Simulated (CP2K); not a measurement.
Consider allylamine at its PBE geometry (Å).

```xyz
11

C     1.8235   -0.0213    0.1689
C     0.6338    0.5760    0.0481
C    -0.5935   -0.0752   -0.5202
N    -1.7052    0.0125    0.4451
H     1.9750   -1.0542   -0.1526
H     2.6854    0.4995    0.5860
H     0.4989    1.6058    0.3913
H    -0.9073    0.4768   -1.4218
H    -0.3459   -1.1042   -0.8441
H    -1.5003   -0.5601    1.2660
H    -2.5644   -0.3556    0.0335
```

Method: CP2K XAS_TDP, all-electron GAPW, PBEh(45%), aug-cc-pVDZ, TDA, GW2X-corrected core level, no relativity.

Predict the bright core excitations at the N K edge.

Leading lines: N4 402.99 eV. The leading line of an atom is its first one with 35 % of the strongest within 2.5 eV of its lowest line over the strength cut. Core ionisation energies at this level: N4 405.56 eV.

The first six lines of each atom with a strength over 0.0015:

```csv
atom,energy (eV),states,"strength, one atom",above the computed threshold
N4 (bonded to C and 2 H),402.99,1,0.0072,
,403.87,1,0.0175,
,404.14,1,0.0153,
,404.60,1,0.0038,
,405.29,1,0.0032,
,405.71,1,0.0058,yes
```

Lines are vertical, at one geometry, with no vibrational structure. GW2X ionisation energies and lines can be off by 1 to 2 eV either way, and a good line position may hide errors that cancel. These values hold no scalar relativity, about 0.2 eV for N 1s. Rydberg lines, and the discretised continuum above threshold, depend on the basis and the box.

The run (CP2K, core-level spectrum, PBEh(45%), all-electron, C3H7N, 11 atoms, basis aug-cc-pVDZ) took 16 s on 2 threads of Arm Neoverse V2, shared host.

[Banner, clock and machine lines of the logs are left out without a mark of their own.]

[Logs are printed without paths, hosts, clocks, repeated set-up lines and the standing remarks that a program may print on its own settings, such as how far it seeks lower states.]

[Hosts, paths, dates, database ids (printed as entryN), source tags and the programs' standing remarks are cut or masked in the printed files.]
